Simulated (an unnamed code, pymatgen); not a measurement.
# Na2Mo: calculated diffraction lines

Space group Fm-3m (no. 225), a = 7.1087 Å.

```csv
site,atom,x,y,z
4a,Mo,0,0,0
8c,Na,1/4,1/4,3/4
```

The structure is made up (other elements in a known structure type) and was relaxed with DFT (PBE) in that symmetry; it need not be stable.

Q: Which lines appear with neutrons of λ = 1.225 Å between 5° and 90°, and how strong are they (lines of intensity 2 or more; no thermal factor)?

```tsv
2θ (°)	d (Å)	I	hkl
17.165	4.1042	40.3	111
28.210	2.5133	100.0	220
33.209	2.1434	34.0	311
40.321	1.7772	25.8	400
44.119	1.6308	20.4	331
49.935	1.4511	71.3	422
53.194	1.3681	19.8	511, 333
58.340	1.2567	27.8	440
61.293	1.2016	23.8	531
66.041	1.1240	46.3	620
68.805	1.0841	10.1	533
73.303	1.0261	13.4	444
75.950	0.9954	17.8	711, 551
80.298	0.9499	72.5	642
82.878	0.9255	24.3	731, 553
87.149	0.8886	8.4	800
89.702	0.8685	7.5	733
```

The strongest lines are 220 at 28.21°, 642 at 80.30° and 422 at 49.94°. These are simulated lines (pymatgen; kinematic powder neutron diffraction, constant wavelength, bound coherent scattering lengths of natural elements, Lorentz factor 1/(sin² θ cos θ), nuclear scattering alone).

Intensity goes as |F|² × multiplicity × Lorentz factor, with F = Σ b exp(−B s²) × Σ exp 2πi(hx + ky + lz) over the elements, s = sin θ/λ (b in fm):

| hkl | s (Å⁻¹) | Mo: b·T × phase sum | Na: b·T × phase sum | abs F | m | L | I |
| --- | --- | --- | --- | --- | --- | --- | --- |
| 220 | 0.199 | 6.71 × (4.00) | 3.63 × (8.00) | 55.9 | 12 | 17.4 | 100.0 |
| 733 | 0.576 | 6.71 × (4.00) | 3.63 × (0.00) | 26.9 | 24 | 2.8 | 7.5 |
| 531 | 0.416 | 6.71 × (4.00) | 3.63 × (0.00) | 26.9 | 48 | 4.5 | 23.8 |

For 220, |F| is 100 % of what all atoms in phase would give; for 733 it is 48 %.

Run times and hardware (Na2Mo), all on 4 threads of Arm Neoverse V2, shared host:

| program | run | level | atoms | k-mesh | cutoff | wall time |
| --- | --- | --- | --- | --- | --- | --- |
| pymatgen | neutron powder pattern | – | – | – | – | 1.2 s |
| unnamed code | cell relaxation | PBE | 3 | 7×7×7 | 420 eV | 2.6 s |

[Logs are printed without paths, hosts, clocks, repeated set-up lines and the standing remarks that a program may print on its own settings, such as how far it seeks lower states.]

[A formula made up here can match a known compound.]
